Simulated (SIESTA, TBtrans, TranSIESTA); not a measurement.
# 5 layers of W in Fe(100), on the host's in-plane sites: electron transport, part 2 of 2

Aim: the magnetoresistance of 5 layers of W in Fe(100), on the host's in-plane sites. The current runs along the third cell vector; the first and last atoms are layers of the leads.

SIESTA 5.4.2, TranSIESTA 5.4.2 and TBtrans 5.4.2; LDA, numerical atomic orbitals (SZP), PseudoDojo norm-conserving files converted to PSML; Green functions with half-infinite leads (the session's first sound run).

So far, conductance (G₀): step 4 (T(E) at 0 V, case parallel) 0.388.

### 6. Self-consistent junction, 0 V, case antiparallel

This step: LDA, numerical atomic orbitals (SZP), PseudoDojo norm-conserving files converted to PSML; open system by non-equilibrium Green functions (TranSIESTA 5.4.2).

System of this step: 5 layers of W in Fe(100), on the host's in-plane sites, antiparallel. The cell holds 22 atoms: 17 Fe and 5 W. Cell: a = 2.830 Å, b = 2.830 Å, c = 34.093 Å, α = 90.0°, β = 90.0°, γ = 90.0°. Regions: left electrode layer, 6 atoms (6 Fe); scattering region, 10 atoms (5 Fe and 5 W); right electrode layer, 6 atoms (6 Fe). The structure's axis is c.

Changed here: antiparallel.

Contents of DEV.fdf:

```
SystemLabel DEV
NumberOfAtoms 22
NumberOfSpecies 2
%block ChemicalSpeciesLabel
  1 26 Fe
  2 74 W
%endblock ChemicalSpeciesLabel
LatticeConstant 1.0 Ang
%block LatticeVectors
  2.830000 0.000000 0.000000
  0.000000 2.830000 0.000000
  0.000000 0.000000 34.093030
%endblock LatticeVectors
AtomicCoordinatesFormat Ang
%block AtomicCoordinatesAndAtomicSpecies
  0.000000 0.000000 0.707500 1
  1.415000 1.415000 2.122500 1
  0.000000 0.000000 3.537500 1
  1.415000 1.415000 4.952500 1
  0.000000 0.000000 6.367500 1
  1.415000 1.415000 7.782500 1
  0.000000 0.000000 9.197500 1
  1.415000 1.415000 10.612500 1
  0.000000 0.000000 12.323803 2
  1.415000 1.415000 14.331409 2
  0.000000 0.000000 16.339015 2
  1.415000 1.415000 18.346621 2
  0.000000 0.000000 20.354227 2
  1.415000 1.415000 22.065530 1
  0.000000 0.000000 23.480530 1
  1.415000 1.415000 24.895530 1
  0.000000 0.000000 26.310530 1
  1.415000 1.415000 27.725530 1
  0.000000 0.000000 29.140530 1
  1.415000 1.415000 30.555530 1
  0.000000 0.000000 31.970530 1
  1.415000 1.415000 33.385530 1
%endblock AtomicCoordinatesAndAtomicSpecies
%block DM.InitSpin
  1 2.50
  2 2.50
  3 2.50
  4 2.50
  5 2.50
  6 2.50
  7 2.50
  8 2.50
  14 -2.50
  15 -2.50
  16 -2.50
  17 -2.50
  18 -2.50
  19 -2.50
  20 -2.50
  21 -2.50
  22 -2.50
%endblock DM.InitSpin
XC.Functional LDA
XC.Authors PW92
PAO.BasisSize SZP
PAO.EnergyShift 0.01 Ry
PAO.SplitNorm 0.15
Mesh.Cutoff 300 Ry
ElectronicTemperature 300 K
Spin polarized
MaxSCFIterations 200
SCF.MustConverge true
SCF.DM.Tolerance 0.002
SCF.H.Tolerance 0.03 eV
TS.SCF.DM.Tolerance 0.0001
TS.SCF.H.Tolerance 2.205e-04 Ry
SCF.Mixer.Method Pulay
SCF.Mixer.Weight 0.05
SCF.Mixer.History 10
WriteMullikenPop 1
%block kgrid.MonkhorstPack
  10 0 0 0.0
  0 10 0 0.0
  0 0 2 0.0
%endblock kgrid.MonkhorstPack
%block TS.Elecs
  Left
  Right
%endblock TS.Elecs
%block TS.Elec.Left
  HS ELEC.TSHS
  DM-init bulk
  chemical-potential Left
  semi-inf-direction -A3
  electrode-position 1
  bulk true
  Eta 0.0001 eV
  Out-of-core true
  tbt.Out-of-core false
%endblock TS.Elec.Left
%block TS.Elec.Right
  HS ELECR.TSHS
  DM-init bulk
  chemical-potential Right
  semi-inf-direction +A3
  electrode-position end -1
  bulk true
  Eta 0.0001 eV
  Out-of-core true
  tbt.Out-of-core false
%endblock TS.Elec.Right
%block TS.ChemPots
  Left
  Right
%endblock TS.ChemPots
%block TS.ChemPot.Left
  mu V/2
  contour.eq
    begin
      C-Left
      T-Left
    end
%endblock TS.ChemPot.Left
%block TS.Contour.C-Left
  part circle
  from -110.0 eV + V/2 to -10 kT + V/2
  points 40
  method g-legendre
%endblock TS.Contour.C-Left
%block TS.Contour.T-Left
  part tail
  from prev to inf
  points 10
  method g-fermi
%endblock TS.Contour.T-Left
%block TS.ChemPot.Right
  mu -V/2
  contour.eq
    begin
      C-Right
      T-Right
    end
%endblock TS.ChemPot.Right
%block TS.Contour.C-Right
  part circle
  from -110.0 eV - V/2 to -10 kT - V/2
  points 40
  method g-legendre
%endblock TS.Contour.C-Right
%block TS.Contour.T-Right
  part tail
  from prev to inf
  points 10
  method g-fermi
%endblock TS.Contour.T-Right
TS.Elecs.Neglect.Principal true
TS.Contours.Eq.Pole 2.5 eV
%block TS.Contours.nEq
  neq
%endblock TS.Contours.nEq
%block TS.Contour.nEq.neq
  part line
  from -|V|/2 - 5 kT to |V|/2 + 5 kT
  delta 0.02 eV
  method mid-rule
%endblock TS.Contour.nEq.neq
Diag.ParallelOverK true
SaveElectrostaticPotential true
DM.UseSaveDM true
SolutionMethod transiesta
TS.Voltage 0 eV
TS.SCF.dQ.Converge false
TS.Contours.nEq.Eta 0.005 eV
```

The run is started by

```sh
OMP_NUM_THREADS=1 mpirun -n 4 siesta DEV.fdf > antiparallel.scf0.out
```

Elapsed: 9.7 min, on 4 MPI ranks of Intel Xeon Platinum 8488C (Sapphire Rapids), shared host; peak memory 1 GiB.

This step gave:

| Quantity | Value |
| --- | --- |
| orbitals | 286 |
| excess charge of the open region | 0.0179 e |

Mulliken moment by atom:

```tsv
atom	Mulliken moment (μB)
Fe1	2.11
Fe2	2.11
Fe3	2.11
Fe4	2.11
Fe5	2.11
Fe6	2.12
Fe7	2.43
Fe8	1.91
W9	-0.21
W10	-0.01
W11	0.00
W12	0.01
W13	0.22
Fe14	-1.91
Fe15	-2.35
Fe16	-2.12
Fe17	-2.11
Fe18	-2.11
Fe19	-2.11
Fe20	-2.11
Fe21	-2.11
Fe22	-2.11
```

The open region is not held to a fixed charge; it ends 0.018 electron over neutrality, which is small.

### 7. T(E) at 0 V, case antiparallel

This step: LDA, numerical atomic orbitals (SZP), PseudoDojo norm-conserving files converted to PSML; open system by non-equilibrium Green functions (TBtrans 5.4.2).

Contents of TBT.fdf:

```
TS.Voltage 0 eV
%block TBT.k
  18 0 0 0.0
  0 18 0 0.0
  0 0 1 0.0
%endblock TBT.k
%block TBT.Contour.line
  from -1.02 eV to 1.02 eV
  delta 0.04 eV
  method mid-rule
%endblock TBT.Contour.line
TBT.T.Bulk true
TBT.DOS.Gf true
TBT.T.Eig 0
TBT.Elecs.Eta 0.0001 eV
%include DEV.fdf
```

The run is started by

```sh
OMP_NUM_THREADS=1 mpirun -n 4 tbtrans TBT.fdf > antiparallel.tbt0.out
```

Run time: 2.8 min. Hardware: 4 MPI ranks; peak memory 0.29 GiB.

Numbers from this step:

```
transmission of spin up   : 0.2087
transmission of spin down : 0.2133
conductance               : 0.2125 G₀
conductance per area      : 2.06e14 S/m²
```

Each spin. The transmission by energy, zero at the Fermi level:

```tsv
energy (eV)	up	down
-1.000	0.473	0.464
-0.920	0.413	0.421
-0.800	0.410	0.383
-0.760	0.436	0.431
-0.720	0.383	0.390
-0.600	0.305	0.297
-0.520	0.298	0.297
-0.440	0.332	0.333
-0.320	0.224	0.222
-0.240	0.220	0.223
-0.200	0.250	0.255
-0.160	0.214	0.219
-0.040	0.209	0.215
0.000	0.209	0.213
0.040	0.206	0.210
0.080	0.237	0.242
0.160	0.193	0.194
0.240	0.161	0.164
0.320	0.175	0.176
0.440	0.161	0.163
0.520	0.164	0.165
0.600	0.186	0.187
0.720	0.251	0.255
0.800	0.226	0.230
0.920	0.322	0.324
1.000	0.355	0.360
```

The conductance is 0.213 G0, 0.55 times that of the case parallel. Per area that is a resistance of 0.00486 Ω µm².

### 8. Magnetoresistance

This step: magnetoresistance from the two alignments (SIESTA post-processed).

The two alignments give the magnetoresistance, (G parallel − G antiparallel) / G antiparallel.

This step gave:

- conductance, parallel: 0.3875 G₀
- conductance, antiparallel: 0.2125 G₀
- magnetoresistance: 82.34 %

### 9. Results

* conductance, parallel: 0.388 G₀
* conductance, antiparallel: 0.213 G₀
* magnetoresistance: 82.3 %

**Reading.** Turning one lead's moments takes the conductance from 0.388 to 0.213 G0, a magnetoresistance of (0.3875 − 0.2125) / 0.2125 = 82.3 %. In the case parallel the junction passes 28 % of what the lead's channels allow. Its spin polarisation (up − down)/(up + down) at the Fermi level is 34 %, and it runs from 26 to 34 % within 0.08 eV. The geometry stands as built, unrelaxed; at zero bias the first case bears forces up to 0.98 eV/Å on atoms away from the electrode layers. In the case parallel T(E), summed over spins, doesn't run one way near the Fermi level; it lies from 0.74 to 0.88 within 0.08 eV. The transverse mesh and the energy step were not refined, so the conductance is not shown to be converged. TranSIESTA warns that the electrodes have fewer than the 20 k-points along the current that it recommends. The film keeps the host's in-plane lattice and layer stacking, a strained phase that need not be stable. Moments are collinear throughout. Spin-orbit coupling is left out. Of the session's 8 records, 1 is not shown: repeated electrode runs and relaxations, cycles of the same form as earlier ones, some side tests of settings, or summaries that rest on unsound runs.

[Logs are printed without paths, hosts, clocks, repeated set-up lines and the standing remarks that a program may print on its own settings, such as how far it seeks lower states.]

[Hosts, paths, dates, database ids (printed as entryN), source tags and the programs' standing remarks are cut or masked in the printed files.]
